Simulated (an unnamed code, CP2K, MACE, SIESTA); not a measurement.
## Codes compared on wurtzite SiC, size series (588 atoms)

Aim: run wurtzite SiC, size series (588 atoms) in several programs and set results side by side. A plane-wave run serves as the reference.

Method: Kohn-Sham DFT, PBE, PAW, plane waves, in the unnamed code.

## 1. Starting point

The cell holds 588 atoms: 294 Si and 294 C. Its edges and angles: a = 21.532 Å, b = 21.532 Å, c = 15.144 Å, α = 90.0°, β = 90.0°, γ = 120.0°. It derives from SiC (wurtzite), repeated 7×7×3. Wurtzite SiC (a = 3.076 Å, c = 5.048 Å), 7 x 7 x 3 conventional cells; every coordinate displaced by a Gaussian of 0.08 Å. Then every atom was moved at random, 0.03 Å r.m.s. a Cartesian component.

## 2. The reference run

The PAW files are the set soft_2.

The input, input.yaml:

```yaml
crystal:
  lattice:
    - [21.532, 0.0, 0.0]
    - [-10.766, 18.64726, 0.0]
    - [0.0, 0.0, 15.144]
  atoms:
    - { symbol: Si, position: [0.00547, 0.00241, 0.00062] }
    - { symbol: C, position: [0.04201, 0.09745, 0.04436] }
    - { symbol: Si, position: [0.0476, 0.0969, 0.1671] }
    - { symbol: C, position: [0.00545, 0.00663, 0.20386] }
    [... 578 atom lines left out ...]
    - { symbol: Si, position: [0.90437, 0.94864, 0.50337] }
    - { symbol: C, position: [0.8564, 0.85229, 0.54679] }
    - { symbol: Si, position: [0.85488, 0.85407, 0.65996] }
    - { symbol: C, position: [0.90267, 0.94913, 0.70773] }
    - { symbol: Si, position: [0.90481, 0.95455, 0.82691] }
    - { symbol: C, position: [0.86206, 0.85057, 0.87773] }
kpoints:
  mp_grid: { grid: [1, 1, 1] }
hamiltonian:
  xc: pbe
scf:
  occupations: { method: fermi_dirac, width: 0.05 }
output:
  forces: true
  eigenvalues: true
```

Started as:

```bash
dft run input.yaml --threads 8 --pin off --max-ram 31232MiB --backend cpu --events-out ev --progress --plain --runs-dir out
```

The program printed:

```text
[...]
Pseudopotentials: kind: paw
Pseudopotential: Si, paw, valence charge 4, recommended cutoff 420 eV (normal), Si.paw
Pseudopotential: C, paw, valence charge 4, recommended cutoff 420 eV (normal), C.paw
[... 5 lines on functional and potentials left out ...]
Crystal: 588 atoms, lattice volume = 6080.510 Å³
Basis set: ecut = 420 eV, 118803 PW (Γ), exchange–correlation on 288×288×216 points (8 copies of the dense FFT grid, shifted against one another)
Bands: 1764, of which v1, the nominal top of the filled ones, is band 1176 counted from 1 (1175 counted from 0)
Symmetry: 1 space group operations
Space group: P1 (ITA 1), of the structure as read, at distance tolerance 1.8e-4 Å
k-points: 1
[... 5 lines on functional and potentials left out ...]
Initial density: superposition of atomic densities (neutral atoms: chi_scale 0, normalization atom), corrected by the library's trained network
Initial wavefunctions: pseudopotential atomic-orbital guess
[...]
SCF iter   1: F=—  HF=-260661.607704 eV  |F-HF|=—  |Δ(HF+E_count)|=         —  Δρ=3.17e-3  dr2=1.34e0  ethr=1.77e-3  ⟨swp⟩=5.0  Hψ=7458  notcnv=0  defer=473
preconditioner: auto → Resta (q_TF=auto, 2.329 Å⁻¹)  ε∞=4.9  [insulator: Δε(μ)=1.714 eV  Ē_g=11.694 eV  σ=0.050 eV  W_gap=1.00  n_scr=1276 (ndim 8)  ℏωp=23.1 eV  f_vac=0.000  D(μ)=0.00/eV (n_scr^D=0)  ε∞_Penn≈4.9]
SCF iter   2: F=—  HF=-260661.484289 eV  |F-HF|=—  |Δ(HF+E_count)|=   1.23e-1  Δρ=1.66e-3  dr2=4.64e-1  ethr=5.68e-5  ⟨swp⟩=2.0  Hψ=2636  notcnv=0  defer=473
SCF iter   3: F=—  HF=-260661.431023 eV  |F-HF|=—  |Δ(HF+E_count)|=   5.33e-2  Δρ=3.40e-4  dr2=2.27e-2  ethr=1.97e-5  ⟨swp⟩=2.0  Hψ=1777  notcnv=0  defer=72
automatic band count: iteration 3 solves 1363 bands in place of 1764: the levels show a gap, and the empty bands left out lie too high to hold charge; the band table lists the bands solved (type scf.n_extra_bands for more)
SCF iter   4: F=—  HF=-260661.428360 eV  |F-HF|=—  |Δ(HF+E_count)|=   2.66e-3  Δρ=1.11e-4  dr2=1.79e-3  ethr=9.65e-7  ⟨swp⟩=2.0  Hψ=1923  notcnv=0  defer=72
SCF iter   5: F=—  HF=-260661.428113 eV  |F-HF|=—  |Δ(HF+E_count)|=   2.47e-4  Δρ=3.31e-5  dr2=1.70e-4  ethr=7.59e-8  ⟨swp⟩=2.0  Hψ=2309  notcnv=0  defer=72
SCF iter   6: F=—  HF=-260661.433502 eV  |F-HF|=—  |Δ(HF+E_count)|=   5.39e-3  Δρ=8.64e-6  dr2=8.93e-6  ethr=7.23e-9  ⟨swp⟩=3.0  Hψ=2539  notcnv=0  defer=161
SCF iter   7: F=—  HF=-260661.433141 eV  |F-HF|=—  |Δ(HF+E_count)|=   3.61e-4  Δρ=4.29e-6  dr2=8.19e-7  ethr=3.80e-10  ⟨swp⟩=2.0  Hψ=2378  notcnv=0  defer=161
SCF iter   8: F=-260661.433141 eV  HF=-260661.433141 eV  |F-HF|=1.58e-8  |Δ(HF+E_count)|=  3.20e-10  Δρ=6.29e-7  dr2=2.87e-8  ethr=4.25e-12  ⟨swp⟩=12.0  Hψ=6126  notcnv=0
SCF 1 converged in 8 iterations: F = -260661.433141 eV  dr2 = 2.87e-8
[...]
SCF converged after 8 iterations
Free energy (F): -260661.433141 eV
Harris-Foulkes:  -260661.433141 eV  (|F-HF|=1.58e-8)
Internal energy: -260661.433141 eV  (E = F + TS)
E sigma→0 (E₀):  -260661.433141 eV
Entropy (-TS):   -0.000000 eV (-0.000 meV/atom)
Fermi energy:    10.842419 eV
--- Per-component energies (eV) ---
[...]
Σ components = -260661.433141   (vs F -260661.433141, Δ=0.00e0)
--- Forces (eV/Å), atoms counted from 1 ---
  atom   1  Si    -1.22553711    -0.51396117     0.21808842
  atom   2  C      2.62980652     0.05658704     0.05421807
  atom   3  Si     0.23077566     1.86799475    -0.19812515
  atom   4  C     -1.58350427    -3.12043277     0.95586147
[...]
atom 588  C     -9.62403510     5.73016699     3.10539499
  max |Σ_I F_I| component: 9.30e-5 eV/Å
--- Band table (eV) ---
  k-point 0: bands = ["-6.2920", "-6.1005", "-6.0595", "-5.9693", [... 1347 levels ...], "14.4027", "14.4046", "14.4202", "14.4239", "14.4254", "14.4402", "14.4448", "14.4583", "14.4628", "14.4699", "14.4837", "14.4884"]
```

Run time: 6 min. Hardware: 8 threads of Arm Neoverse V1, shared host; peak memory 19 GiB.

Reading the cycles: dr2 is the Hartree energy of the density residual (eV), the measure of convergence; HF is the Harris–Foulkes estimate of the energy, which meets the free energy F at convergence.

Read from the output:

- free energy: -260661.4331 eV
- free energy per atom: -443.3018 eV/atom
- SCF cycles: 8
- r.m.s. force component: 2.802 eV/Å
- longest force: 22.06 eV/Å
- Fermi energy: 10.84 eV
- gap (highest filled to lowest empty level): 1.608 eV

Length of the force by element:

```
element  coordination  atoms  mean length of the force (eV/Å)  spread  least  most
      C           all    294                             4.06    2.62  0.263  17.8
     Si           all    294                             4.12    2.59  0.784  22.1
```

The levels nearest the highest filled one (over half full), pooled over k-points and spins:

```
level less the highest filled one (eV)  occupation
                                -0.250           2
                                -0.237           2
                                -0.186           2
                                -0.160           2
                                -0.124           2
                                     0           2
                                  1.61           0
                                  1.69           0
                                  1.74           0
                                  1.79           0
                                  1.86           0
                                  1.88           0
```

## 3. The other programs

The programs:
- CP2K 2026.2: Gaussian basis with GTH pseudopotentials and a plane-wave density; labels give functional, basis (MOLOPT sets; SR short-range, UZH the newer set with its own potentials), grid cutoff/relative cutoff and solver (OT: orbital transformation; TRS4, TC2, SIGN: linear-scaling purification with its sparsity filter), or its built-in tight binding.
- MACE: machine-learned potential, published weights.
- SIESTA 5.4.2: numerical atomic orbitals, whose automatically made sets are far from complete, with PseudoDojo norm-conserving potentials that we converted to its format (checked against plane waves on the same files for H, C, O, Si, Ge and Ca alone); labels give functional, basis size, energy shift and mesh cutoff.

All use the same cell and atoms; the electronic-structure runs use the same k-mesh, and an electronic temperature of 580 K (0.05 eV) where levels are smeared.

Differences are against the plane-wave reference, forces as r.m.s. over components; share is that over the reference's r.m.s. force, slope the least-squares factor from reference forces to these. Total energies of different programs have different zeros and aren't compared.

```
                                                 run  Δ force, r.m.s. (meV/Å)  share (%)  slope  Δ gap (eV)  cores  CPU time  memory (GiB)
                                           reference                        -          -      -           -      8    46 min            19
CP2K PBE, SZV-MOLOPT-SR, 337/40 Ry, OT DIIS (coarse)                      818       29.2  1.256        1.96      4         -             -
                         MACE MP-0b2 small potential                      310       11.1  1.022           -      4         -             -
 SIESTA PBE, SZ, shift 0.02 Ry, mesh 250 Ry (coarse)                     1012       36.1  1.331        1.33      4         -             -
```

Rows marked coarse were listed beforehand as settings not expected to be converged; some can still land near the reference.

CPU time is summed over cores on a shared host, where runs went side by side, so it is rough.

Runs without a result: CP2K PBE, SZV-MOLOPT-SR, 337/40 Ry, SIGN filter 1e-06, SCF 1e-06 (cut off at its time limit); SIESTA PBE, SZ, shift 0.02 Ry, mesh 250 Ry, order-N, radius 4.5 Å, eta -2.19 eV (cut off at its time limit).

## 4. What came out

| Property | Result |
| --- | --- |
| reference r.m.s. force component | 2.80 eV/Å |
| nearest in forces | MACE MP-0b2 small potential, 11 % |
| farthest in forces | SIESTA PBE, SZ, shift 0.02 Ry, mesh 250 Ry (coarse), 36 % |

Machine-learned potentials differ by 11 % (MACE MP-0b2 small potential); they were trained on other programs' data. Runs with settings chosen to be coarse differ by 29 % (CP2K PBE, SZV-MOLOPT-SR, 337/40 Ry, OT DIIS) to 36 % (SIESTA PBE, SZ, shift 0.02 Ry, mesh 250 Ry), their programs' other errors included. SIESTA PBE, SZ, shift 0.02 Ry, mesh 250 Ry stiffens the forces by a factor of 1.33 while following their directions (correlation 0.994). At the same functional, gaps differ from the reference's 1.61 eV by between +1.33 and +1.96 eV. A likely cause of the wide gaps: compact atomic orbitals describe empty levels worse than filled ones. These are spacings on the run's k-points, which needn't hold the band edges. In the reference: filled and empty levels are parted by 1.61 eV at Γ alone; the mesh holds the band edges only if they fold onto it, so the gap at this level can be narrower or closed, while semilocal functionals tend to narrow gaps against experiment. Machine-learned potentials mimic data converged in k, so the reference's own k-point error enters their differences. The electronic-structure runs sample only Γ, in a cell whose shortest periodic width is 15 Å.

[Also dropped from logs without a mark: logging warnings of Python, and SIESTA's first energy breakdown and zero terms.]

[Logs are printed without paths, hosts, clocks, repeated set-up lines and the standing remarks that a program may print on its own settings, such as how far it seeks lower states.]

[Hosts, paths, dates, database ids (printed as entryN), source tags and the programs' standing remarks are cut or masked in the printed files.]
